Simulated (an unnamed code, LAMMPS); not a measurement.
# Settings and their price: liquid Al48Cu52 (at. %) at 1200 K (61 atoms)

Density of this cell: 4.91 g/cm³. The cell holds 61 atoms: 29 Al and 32 Cu. Cell: a = 9.836 Å, b = 9.836 Å, c = 9.836 Å, α = 90.0°, β = 90.0°, γ = 90.0°. 61 atoms (29 Al, 32 Cu) placed at random at 4.85 g/cm³, melted at 1800 K for 10 ps at fixed volume with the EAM Al-Cu potential (Cai and Ye, Phys. Rev. B 54, 8398 (1996)). Snapshot at the end of a hold of 10 ps at 1200 K and zero pressure.

Geometry: as in the input.

Reference run: Kohn-Sham DFT, PBE, PAW (set soft_2), plane waves (unnamed code), cutoff 420 eV, k-mesh 2×2×2, methfessel-paxton smearing of 0.15 eV.

| Quantity | Value |
| --- | --- |
| r.m.s. force component | 0.7001 eV/Å |
| pressure | -2.295 GPa |
| spacing of highest filled and lowest empty level | 0.0267 eV |
| SCF cycles | 11 |
| time | 3.8 min on 4 threads of Intel Xeon 6975P-C (Granite Rapids), shared host |

Variants, in no order:
A. functional revPBE
B. Γ point alone
C. support functions low

**Question.** Rank the variants by how far their forces lie from the reference's, least first.

C, A, B.

| variant | Δ force, r.m.s. (meV/Å) | share of r.m.s. force (%) |
| --- | --- | --- |
| C. support functions low | 0.951 | 0.136 |
| A. functional revPBE | 34.4 | 4.92 |
| B. Γ point alone | 148 | 21.2 |

The electron count is odd and the run has no spin polarisation.

[Hosts, paths, dates, database ids (printed as entryN), source tags and the programs' standing remarks are cut or masked in the printed files.]
